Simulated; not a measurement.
Computed results, one entry a study.

```
! title: Phonons of LaPdAu in the AlB2 type
! method: DFT PBE, scalar-relativistic, plane waves, PAW; PAW set soft_1
! program: unnamed code
! settings of one run: cutoff 420 eV, 6×6×6 k-mesh, Methfessel-Paxton occupations, smearing width 0.2 eV, 3×3×2 q-mesh, PAW set soft 1
! cost: 7 runs, 7.6 min in all on 4 threads of Intel Xeon Platinum 8488C (Sapphire Rapids), shared host (the runs of this entry)
! notes: The structure was built from a prototype and need not be the compound’s stable phase. The program’s warnings: phonon interpolation lacks quadrupole term and vibrations at or below zero. No spin–orbit coupling, which matters for Au. The structure is a hand-built model. The structure was built by hand as an ordered model, and its stability against other phases was not tested.
! phonon run of the rows without a label of their own: PBE, q 3×3×2, k 6×6×6
! softest mode on the q mesh: -40.7 cm⁻¹ at q = (0, 0, 0.5)
! highest frequency, solved or plainly interpolated: 167 cm⁻¹
CELL_PARAMETERS angstrom
4.67462 0.00000 0.00000
-2.33731 4.04834 0.00000
0.00000 0.00000 3.79275
ATOMIC_POSITIONS crystal
La 0.00000 0.00000 0.00000
Au 0.33333 0.66667 0.50000
Pd 0.66667 0.33333 0.50000
```

[Logs are printed without paths, hosts, clocks, repeated set-up lines and the standing remarks that a program may print on its own settings, such as how far it seeks lower states.]

[Hosts, paths, dates, database ids (printed as entryN), source tags and the programs' standing remarks are cut or masked in the printed files.]
